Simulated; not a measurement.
# Pt wire along [100], 13 atoms a period: bands along the axis

Wanted: the relaxed geometry and the bands of the Pt wire along [100], 13 atoms a period.

Program: an electronic-structure code. Level of theory: DFT PBE, plane waves, PAW; relaxation of a wire's period; PAW set soft_1, in the first sound run; inputs show where later runs differ. Results are calculated unless marked as measured.

### Step 1. The starting structure

The cell holds 13 atoms: 13 Pt. Cell: a = 14.740 Å, b = 14.740 Å, c = 3.970 Å, α = 90.0°, β = 90.0°, γ = 90.0°. Vacuum lies along a and b. The structure's axis is c.

### Step 2. Relaxing the period

Band widths follow the bond lengths, so the wire is relaxed first. The atoms and the third cell vector are free; the box across stays fixed as vacuum. A Fermi-Dirac smearing is set since the result may be a metal. The pressure printed is a third of the stress's trace over the whole box, vacuum included; only the stress along the axis is relaxed.

input.yaml reads:

```yaml
crystal:
  lattice:
    - [14.74, 0.0, 0.0]
    - [0.0, 14.74, 0.0]
    - [0.0, 0.0, 3.97]
  atoms:
    - { symbol: Pt, position: [0.230664858, 0.5, 0.0] }
    - { symbol: Pt, position: [0.365332429, 0.365332429, 0.0] }
    - { symbol: Pt, position: [0.365332429, 0.634667571, 0.0] }
    - { symbol: Pt, position: [0.5, 0.230664858, 0.0] }
    - { symbol: Pt, position: [0.5, 0.5, 0.0] }
    - { symbol: Pt, position: [0.5, 0.769335142, 0.0] }
    - { symbol: Pt, position: [0.634667571, 0.365332429, 0.0] }
    - { symbol: Pt, position: [0.634667571, 0.634667571, 0.0] }
    - { symbol: Pt, position: [0.769335142, 0.5, 0.0] }
    - { symbol: Pt, position: [0.365332429, 0.5, 0.5] }
    - { symbol: Pt, position: [0.5, 0.365332429, 0.5] }
    - { symbol: Pt, position: [0.5, 0.634667571, 0.5] }
    - { symbol: Pt, position: [0.634667571, 0.5, 0.5] }
kpoints:
  mp_grid: { grid: [1, 1, 21] }
scf:
  occupations: { method: fermi_dirac, width: 0.05 }
hamiltonian:
  xc: pbe
  pseudopotentials: { kind: paw, paw: { folder: soft_1 } }
relax:
  cell: { fix: [a, b, alpha, beta, gamma] }
  max_steps: 45
  f_tol: 0.03
```

On the command line:

```bash
> dft run input.yaml --threads 4 --pin off --max-ram 16384MiB --backend cpu --events-out ev --progress --plain --runs-dir out
```

Numbers of over 12 decimals in the logs are rounded to 6 here.

Log:

```text
Engine: dft, x86_64-unknown-linux-gnu
Pseudopotentials: kind: paw
Pseudopotential: Pt, paw, valence charge 18, recommended cutoff 420 eV (normal), soft_1/Pt.paw
Functional definition: PBE
  parameter kappa = 0.804
  parameter beta = 0.066725
  exchange = pbe_x(kappa = kappa, mu = beta*pi^2/3)
  correlation = pbe_c(beta = beta)
Crystal: 13 atoms, lattice volume = 862.552 Å³
Basis set: ecut = 420 eV, 16921 PW (Γ), exchange–correlation on 200×200×54 points (8 copies of the dense FFT grid, shifted against one another)
Bands: 141, of which v1, the nominal top of the filled ones, is band 117 counted from 1 (116 counted from 0)
Symmetry: 16 space group operations
Space group: P4/mmm (ITA 123), of the structure as read, at distance tolerance 9.5e-5 Å
k-points: 11 of 21
Non-local potential: Pt, projectors of the file, l = 0: 3, l = 1: 2, l = 2: 2, l = 3: 1
PAW form: soft (Blöchl's): semilocal exchange-correlation on the pseudo side does not see the compensation charge
PAW one-centre angular grid: Pt, 590 points (default); XC on 64 Gauss nodes
Initial density: superposition of atomic densities (neutral atoms: chi_scale 0, normalization atom)
Initial wavefunctions: pseudopotential atomic-orbital guess
Functional: x = pbe(κ = 0.804, μ = 0.219515), c = pbe(β = 0.066725)
SCF iter   1: F=—  HF=-162809.490547 eV  |F-HF|=—  |Δ(HF+E_count)|=         —  Δρ=3.85e-2  dr2=1.47e1  ethr=3.10e-3  ⟨swp⟩=7.0  Hψ=5820  notcnv=0  defer=47
preconditioner: auto → LDOS  [metal: Δε(μ)=0.004 eV  Ē_g=5.482 eV  σ=0.050 eV  W_gap=0.02  n_scr=162 (ndim 8)  ℏωp=14.4 eV  f_vac=0.639  D(μ)=39.26/eV (n_scr^D=338)  β→1.0]
SCF iter   2: F=—  HF=-162808.604622 eV  |F-HF|=—  |Δ(HF+E_count)|=   8.86e-1  Δρ=2.86e-2  dr2=1.44e1  ethr=3.10e-3  ⟨swp⟩=3.0  Hψ=3991  notcnv=0  defer=115
SCF iter   3: F=—  HF=-162805.699073 eV  |F-HF|=—  |Δ(HF+E_count)|=    2.91e0  Δρ=9.05e-3  dr2=1.63e0  ethr=3.10e-3  ⟨swp⟩=2.6  Hψ=3171  notcnv=0  defer=122
SCF iter   4: F=—  HF=-162805.620922 eV  |F-HF|=—  |Δ(HF+E_count)|=   7.82e-2  Δρ=3.87e-3  dr2=6.20e-1  ethr=6.96e-4  ⟨swp⟩=2.3  Hψ=2619  notcnv=0  defer=117
SCF iter   5: F=—  HF=-162805.592677 eV  |F-HF|=—  |Δ(HF+E_count)|=   2.82e-2  Δρ=3.03e-3  dr2=1.70e-1  ethr=2.65e-4  ⟨swp⟩=2.0  Hψ=1693  notcnv=0  defer=117
SCF iter   6: F=—  HF=-162805.586637 eV  |F-HF|=—  |Δ(HF+E_count)|=   6.04e-3  Δρ=1.21e-3  dr2=2.19e-2  ethr=7.28e-5  ⟨swp⟩=1.7  Hψ=1464  notcnv=0  defer=117
SCF iter   7: F=—  HF=-162805.586684 eV  |F-HF|=—  |Δ(HF+E_count)|=   4.71e-5  Δρ=8.85e-4  dr2=1.37e-2  ethr=9.37e-6  ⟨swp⟩=2.0  Hψ=2135  notcnv=0  defer=117
SCF iter   8: F=—  HF=-162805.586564 eV  |F-HF|=—  |Δ(HF+E_count)|=   1.20e-4  Δρ=5.56e-4  dr2=5.33e-3  ethr=5.87e-6  ⟨swp⟩=1.3  Hψ=1444  notcnv=0  defer=117
SCF iter   9: F=—  HF=-162805.586282 eV  |F-HF|=—  |Δ(HF+E_count)|=   2.81e-4  Δρ=2.70e-4  dr2=1.43e-3  ethr=2.28e-6  ⟨swp⟩=2.0  Hψ=1469  notcnv=0  defer=117
SCF iter  10: F=—  HF=-162805.586312 eV  |F-HF|=—  |Δ(HF+E_count)|=   3.00e-5  Δρ=8.65e-5  dr2=9.91e-5  ethr=6.13e-7  ⟨swp⟩=2.0  Hψ=1984  notcnv=0  defer=117
SCF iter  11: F=—  HF=-162805.585454 eV  |F-HF|=—  |Δ(HF+E_count)|=   8.58e-4  Δρ=2.40e-5  dr2=9.11e-6  ethr=4.23e-8  ⟨swp⟩=2.0  Hψ=2373  notcnv=0  defer=117
SCF iter  12: F=—  HF=-162805.585457 eV  |F-HF|=—  |Δ(HF+E_count)|=   2.84e-6  Δρ=1.04e-5  dr2=1.50e-6  ethr=3.89e-9  ⟨swp⟩=2.0  Hψ=2186  notcnv=0  defer=117
SCF iter  13: F=—  HF=-162805.585457 eV  |F-HF|=—  |Δ(HF+E_count)|=   2.63e-7  Δρ=4.97e-6  dr2=3.30e-7  ethr=6.39e-10  ⟨swp⟩=2.1  Hψ=2167  notcnv=0  defer=117
SCF iter  14: F=—  HF=-162805.585457 eV  |F-HF|=—  |Δ(HF+E_count)|=   1.63e-7  Δρ=3.12e-6  dr2=1.54e-7  ethr=4.27e-11  ⟨swp⟩=5.0  Hψ=5035  notcnv=0
SCF iter  15: F=-162805.585457 eV  HF=-162805.585457 eV  |F-HF|=2.45e-8  |Δ(HF+E_count)|=   7.19e-9  Δρ=1.66e-6  dr2=4.15e-8  ethr=4.27e-11  ⟨swp⟩=4.0  Hψ=4082  notcnv=0
SCF 1 converged in 15 iterations: F = -162805.585457 eV  dr2 = 4.15e-8
  greatest PAW one-centre occupation: 1.000 electrons in one spin orbital (limit 2), on the Pt atom at site 4 (counted from 0), in its partial waves of l = 0
relax step   1: F+E_penalty+E_count = -162805.58545691 eV  Δ(F+E_penalty+E_count) = +0.000e0 eV  max|allowed force component| = 2.415e0 eV/Å  Δτ_max = 0.0000 Å  P = -3.658 GPa  Ω = 862.552 Å³  fix = [a, b, alpha, beta, gamma]  reactions: a -3.626, b -3.626 GPa  (15 SCF iters, dr2 threshold 1.00e-7 eV, accepted)
Crystal: 13 atoms, lattice volume = 846.079 Å³
Basis set: ecut = 420 eV, 16641 PW (Γ), exchange–correlation on 200×200×54 points (8 copies of the dense FFT grid, shifted against one another)
Initial density: handed on by an earlier stage of this run
Initial wavefunctions: those handed on with the density
iter 1 solved again at ethr=1.78e-3 eV; its pass at ethr=3.10e-3 eV (dr2=4.17e0 eV) is discarded
SCF iter   1: F=—  HF=-162807.699408 eV  |F-HF|=—  |Δ(HF+E_count)|=         —  Δρ=1.63e-2  dr2=4.17e0  ethr=1.78e-3  ⟨swp⟩=2.1  Hψ=7542  notcnv=0
preconditioner: auto → LDOS  [metal: Δε(μ)=0.010 eV  Ē_g=5.860 eV  σ=0.050 eV  W_gap=0.05  n_scr=162 (ndim 8)  ℏωp=14.6 eV  f_vac=0.657  D(μ)=28.25/eV (n_scr^D=222)  β→1.0]
SCF iter   2: F=—  HF=-162807.442077 eV  |F-HF|=—  |Δ(HF+E_count)|=   2.57e-1  Δρ=7.05e-3  dr2=8.36e-1  ethr=1.78e-3  ⟨swp⟩=2.0  Hψ=1898  notcnv=0
SCF iter   3: F=—  HF=-162807.436660 eV  |F-HF|=—  |Δ(HF+E_count)|=   5.42e-3  Δρ=5.68e-3  dr2=4.05e-1  ethr=3.57e-4  ⟨swp⟩=2.5  Hψ=2428  notcnv=0  defer=12
SCF iter   4: F=—  HF=-162807.393109 eV  |F-HF|=—  |Δ(HF+E_count)|=   4.36e-2  Δρ=2.25e-3  dr2=8.08e-2  ethr=1.73e-4  ⟨swp⟩=2.0  Hψ=2357  notcnv=0  defer=112
SCF iter   5: F=—  HF=-162807.388701 eV  |F-HF|=—  |Δ(HF+E_count)|=   4.41e-3  Δρ=7.85e-4  dr2=7.04e-3  ethr=3.45e-5  ⟨swp⟩=1.8  Hψ=1634  notcnv=0  defer=112
SCF iter   6: F=—  HF=-162807.388630 eV  |F-HF|=—  |Δ(HF+E_count)|=   7.08e-5  Δρ=3.40e-4  dr2=2.12e-3  ethr=3.01e-6  ⟨swp⟩=2.0  Hψ=2268  notcnv=0  defer=112
SCF iter   7: F=—  HF=-162807.388582 eV  |F-HF|=—  |Δ(HF+E_count)|=   4.81e-5  Δρ=2.33e-4  dr2=7.37e-4  ethr=9.05e-7  ⟨swp⟩=2.0  Hψ=1551  notcnv=0  defer=112
SCF iter   8: F=—  HF=-162807.387634 eV  |F-HF|=—  |Δ(HF+E_count)|=   9.48e-4  Δρ=1.29e-4  dr2=2.38e-4  ethr=3.15e-7  ⟨swp⟩=1.8  Hψ=1572  notcnv=0  defer=112
SCF iter   9: F=—  HF=-162807.387633 eV  |F-HF|=—  |Δ(HF+E_count)|=   5.44e-7  Δρ=5.91e-5  dr2=8.37e-5  ethr=1.02e-7  ⟨swp⟩=2.0  Hψ=1969  notcnv=0  defer=112
SCF iter  10: F=—  HF=-162807.387636 eV  |F-HF|=—  |Δ(HF+E_count)|=   3.12e-6  Δρ=3.64e-5  dr2=2.50e-5  ethr=3.58e-8  ⟨swp⟩=1.8  Hψ=1820  notcnv=0  defer=112
[...]
SCF iter   7: F=—  HF=-162807.462393 eV  |F-HF|=—  |Δ(HF+E_count)|=   1.12e-6  Δρ=5.10e-5  dr2=4.01e-5  ethr=5.36e-8  ⟨swp⟩=1.3  Hψ=1511  notcnv=0  defer=22
SCF iter   8: F=—  HF=-162807.462406 eV  |F-HF|=—  |Δ(HF+E_count)|=   1.31e-5  Δρ=3.26e-5  dr2=1.84e-5  ethr=1.72e-8  ⟨swp⟩=2.0  Hψ=1753  notcnv=0  defer=22
SCF iter   9: F=—  HF=-162807.462406 eV  |F-HF|=—  |Δ(HF+E_count)|=   6.33e-7  Δρ=1.42e-5  dr2=3.59e-6  ethr=7.87e-9  ⟨swp⟩=1.6  Hψ=1807  notcnv=0  defer=22
SCF iter  10: F=-162807.462407 eV  HF=-162807.462407 eV  |F-HF|=6.69e-8  |Δ(HF+E_count)|=   9.16e-7  Δρ=6.03e-6  dr2=6.99e-7  ethr=5.56e-10  ⟨swp⟩=4.6  Hψ=5029  notcnv=0
SCF 3 converged in 10 iterations: F = -162807.462407 eV  dr2 = 6.99e-7
relax step   3: F+E_penalty+E_count = -162807.46240725 eV  Δ(F+E_penalty+E_count) = -7.477e-2 eV  max|allowed force component| = 1.883e-1 eV/Å  Δτ_max = 0.0828 Å  P = +0.359 GPa  Ω = 857.962 Å³  energy of the carried Pulay correction = +4.578e-4 eV  fix = [a, b, alpha, beta, gamma]  reactions: a +0.214, b +0.214 GPa  (10 SCF iters, dr2 threshold 1.30e-6 eV, accepted)
[...]
relax step   4: F+E_penalty+E_count = -162807.49314178 eV  Δ(F+E_penalty+E_count) = -3.073e-2 eV  max|allowed force component| = 8.597e-2 eV/Å  Δτ_max = 0.0271 Å  P = +0.148 GPa  Ω = 870.476 Å³  energy of the carried Pulay correction = -7.845e-4 eV  fix = [a, b, alpha, beta, gamma]  reactions: a +0.098, b +0.098 GPa  (9 SCF iters, dr2 threshold 1.30e-6 eV, accepted)
[...]
relax step   5: F+E_penalty+E_count = -162807.48607416 eV  Δ(F+E_penalty+E_count) = +7.068e-3 eV  max|allowed force component| = 1.174e-1 eV/Å  Δτ_max = 0.0244 Å  P = -0.336 GPa  Ω = 882.080 Å³  energy of the carried Pulay correction = -1.921e-3 eV  fix = [a, b, alpha, beta, gamma]  (9 SCF iters, dr2 threshold 4.62e-7 eV, rejected (line search))
[...]
relax step   6: F+E_penalty+E_count = -162807.49757479 eV  Δ(F+E_penalty+E_count) = -4.433e-3 eV  max|allowed force component| = 4.103e-3 eV/Å  Δτ_max = 0.0121 Å  P = +0.004 GPa  Ω = 876.278 Å³  energy of the carried Pulay correction = -1.354e-3 eV  fix = [a, b, alpha, beta, gamma]  reactions: a -0.002, b -0.002 GPa  (13 SCF iters, accepted)
Initial wavefunctions: pseudopotential atomic-orbital guess (no wavefunctions were taken with the density)
iter 1 solved again at ethr=1.93e-6 eV; its pass at ethr=3.10e-3 eV (dr2=4.51e-3 eV) is discarded
SCF iter   1: F=—  HF=-162807.468507 eV  |F-HF|=—  |Δ(HF+E_count)|=         —  Δρ=2.83e-4  dr2=4.52e-5  ethr=1.93e-6  ⟨swp⟩=4.5  Hψ=10124  notcnv=0
preconditioner: auto → LDOS  [metal: Δε(μ)=0.021 eV  Ē_g=5.856 eV  σ=0.050 eV  W_gap=0.10  n_scr=178 (ndim 8)  ℏωp=14.3 eV  f_vac=0.667  D(μ)=22.85/eV (n_scr^D=154)  β→1.0]
SCF iter   2: F=—  HF=-162807.500001 eV  |F-HF|=—  |Δ(HF+E_count)|=   3.15e-2  Δρ=5.15e-5  dr2=5.16e-5  ethr=1.93e-8  ⟨swp⟩=4.1  Hψ=3995  notcnv=0
SCF iter   3: F=—  HF=-162807.499966 eV  |F-HF|=—  |Δ(HF+E_count)|=   3.43e-5  Δρ=2.27e-5  dr2=4.88e-6  ethr=1.93e-8  ⟨swp⟩=2.0  Hψ=2037  notcnv=0
SCF iter   4: F=—  HF=-162807.499065 eV  |F-HF|=—  |Δ(HF+E_count)|=   9.02e-4  Δρ=1.18e-5  dr2=2.47e-6  ethr=2.08e-9  ⟨swp⟩=2.8  Hψ=2463  notcnv=0
SCF iter   5: F=—  HF=-162807.499142 eV  |F-HF|=—  |Δ(HF+E_count)|=   7.71e-5  Δρ=4.88e-6  dr2=2.83e-7  ethr=1.06e-9  ⟨swp⟩=3.0  Hψ=2469  notcnv=0
SCF iter   6: F=—  HF=-162807.499144 eV  |F-HF|=—  |Δ(HF+E_count)|=   2.44e-6  Δρ=1.10e-6  dr2=1.64e-8  ethr=1.21e-10  ⟨swp⟩=2.4  Hψ=2327  notcnv=0
SCF iter   7: F=—  HF=-162807.499144 eV  |F-HF|=—  |Δ(HF+E_count)|=   1.46e-7  Δρ=6.07e-7  dr2=6.54e-9  ethr=7.00e-12  ⟨swp⟩=2.3  Hψ=2304  notcnv=0
SCF iter   8: F=—  HF=-162807.499144 eV  |F-HF|=—  |Δ(HF+E_count)|=   1.90e-8  Δρ=2.39e-7  dr2=1.00e-9  ethr=2.80e-12  ⟨swp⟩=2.0  Hψ=2263  notcnv=0
SCF iter   9: F=-162807.499144 eV  HF=-162807.499144 eV  |F-HF|=9.60e-10  |Δ(HF+E_count)|=   2.33e-8  Δρ=8.58e-8  dr2=9.05e-11  ethr=1.00e-12  ⟨swp⟩=4.0  Hψ=5908  notcnv=0
SCF 7 converged in 9 iterations: F = -162807.499144 eV  dr2 = 9.05e-11
relax step   7: F+E_penalty+E_count = -162807.49914432 eV  Δ(F+E_penalty+E_count) = -1.570e-3 eV  max|allowed force component| = 3.842e-3 eV/Å  Δτ_max = 0.0000 Å  P = +0.006 GPa  Ω = 876.278 Å³  fix = [a, b, alpha, beta, gamma]  reactions: a +0.001, b +0.001 GPa  stress off target by 1.65e-2 GPa on what of the cell is left free  SCF on the basis re-selected at this cell (its energy is not comparable with the rows above)  (9 SCF iters)
basis re-selected at this cell: Δ(F+E_penalty+E_count) = -1.570e-3 eV, ΔP = +0.003 GPa vs the last step (what re-selecting the basis moved, of the pressure what is left beyond the Pulay correction that the steps carried, after the strain that the cell walked since its last selection, with what the two solves' SCF thresholds leave and, on support functions, any second-order correction that the steps lacked; it is no m [...]
SCF converged after 9 iterations
Free energy (F): -162807.499144 eV
Harris-Foulkes:  -162807.499144 eV  (|F-HF|=9.60e-10)
Internal energy: -162807.301653 eV  (E = F + TS)
E sigma→0 (E₀):  -162807.400398 eV
Entropy (-TS):   -0.197492 eV (-15.192 meV/atom)
Fermi energy:    1.514676 eV
--- Per-component energies (eV) ---
  E_band       = -6638.779461
  E_kinetic    = 7761.133200
  E_local      = -167528.271811  (includes V_loc(G=0)·N_el)
  E_nonlocal   = 2658.951840
  E_hartree    = 79055.983779
  E_xc         = -3003.621856
  E_vxc        = -3503.632412  (∫ρ·V_xc dr)
  E_paw        = -123296.074798  (= ΣΔE_a)
  E_vpaw       = -4138.943091  (= ΣTr[D̂ρ^β])
  E_aug_tail   = 0.014377  (compensation charges beyond the density's cutoff)
  E_ewald      = 41544.583616
  E_smearing   = -0.197492  (= −TS)
  E_closure    = 0.000000  (closes the sum)
  Σ components = -162807.499144   (vs F -162807.499144, Δ=0.00e0)
--- Forces (eV/Å), atoms counted from 1 ---
  atom   1  Pt    -0.00384223     0.00000000     0.00000000
  atom   2  Pt     0.00351141     0.00351141     0.00000000
  atom   3  Pt     0.00351141    -0.00351141     0.00000000
  atom   4  Pt     0.00000000    -0.00384223     0.00000000
  atom   5  Pt     0.00000000     0.00000000     0.00000000
  atom   6  Pt     0.00000000     0.00384223     0.00000000
  atom   7  Pt    -0.00351141     0.00351141     0.00000000
  atom   8  Pt    -0.00351141    -0.00351141     0.00000000
  atom   9  Pt     0.00384223     0.00000000     0.00000000
  atom  10  Pt    -0.00213472     0.00000000     0.00000000
  atom  11  Pt     0.00000000    -0.00213472     0.00000000
  atom  12  Pt     0.00000000     0.00213472     0.00000000
  atom  13  Pt     0.00213472     0.00000000     0.00000000
  max |Σ_I F_I| component: 8.67e-19 eV/Å
--- Stress (GPa, compression-positive) ---
        0.001361       0.000000       0.000000
        0.000000       0.001361       0.000000
        0.000000       0.000000       0.016487
  P = ⅓ Tr σ = 0.0064 GPa (0.064 kbar)
--- Relaxed structure (6 steps of the walk, 5 accepted, 1 SCFs on fresh bases) ---
  F+E_penalty+E_count = -162807.49914432 eV   max|allowed force component| = 3.842e-3 eV/Å   (the final SCF, on the basis selected at the relaxed cell)
  cell:  # Å, volume = 876.2779 Å³
    - [14.74, 0.0, 0.0]
    - [0.0, 14.74, 0.0]
    - [0.0, 0.0, 4.033173]
  atoms:
    - { symbol: Pt, position: [0.250551, 0.5, 0.0] }
    - { symbol: Pt, position: [0.372210, 0.372210, 0.0] }
    - { symbol: Pt, position: [0.372210, 0.627790, 0.0] }
    - { symbol: Pt, position: [0.5, 0.250551, 0.0] }
    - { symbol: Pt, position: [0.5, 0.5, 0.0] }
    - { symbol: Pt, position: [0.5, 0.749449, 0.0] }
    - { symbol: Pt, position: [0.627790, 0.372210, 0.0] }
    - { symbol: Pt, position: [0.627790, 0.627790, 0.0] }
    - { symbol: Pt, position: [0.749449, 0.5, 0.0] }
    - { symbol: Pt, position: [0.361689, 0.5, 0.5] }
    - { symbol: Pt, position: [0.5, 0.361689, 0.5] }
    - { symbol: Pt, position: [0.5, 0.638311, 0.5] }
    - { symbol: Pt, position: [0.638311, 0.5, 0.5] }
```

The job ended after 3 min (4 threads of Intel Xeon Platinum 8375C at 2.90GHz (Ice Lake), shared host; peak memory 2.8 GiB; 11 min of CPU time).

(Part 1 of 2 ends here.)

[Logs are printed without paths, hosts, clocks, repeated set-up lines and the standing remarks that a program may print on its own settings, such as how far it seeks lower states.]

[Hosts, paths, dates, database ids (printed as entryN), source tags and the programs' standing remarks are cut or masked in the printed files.]
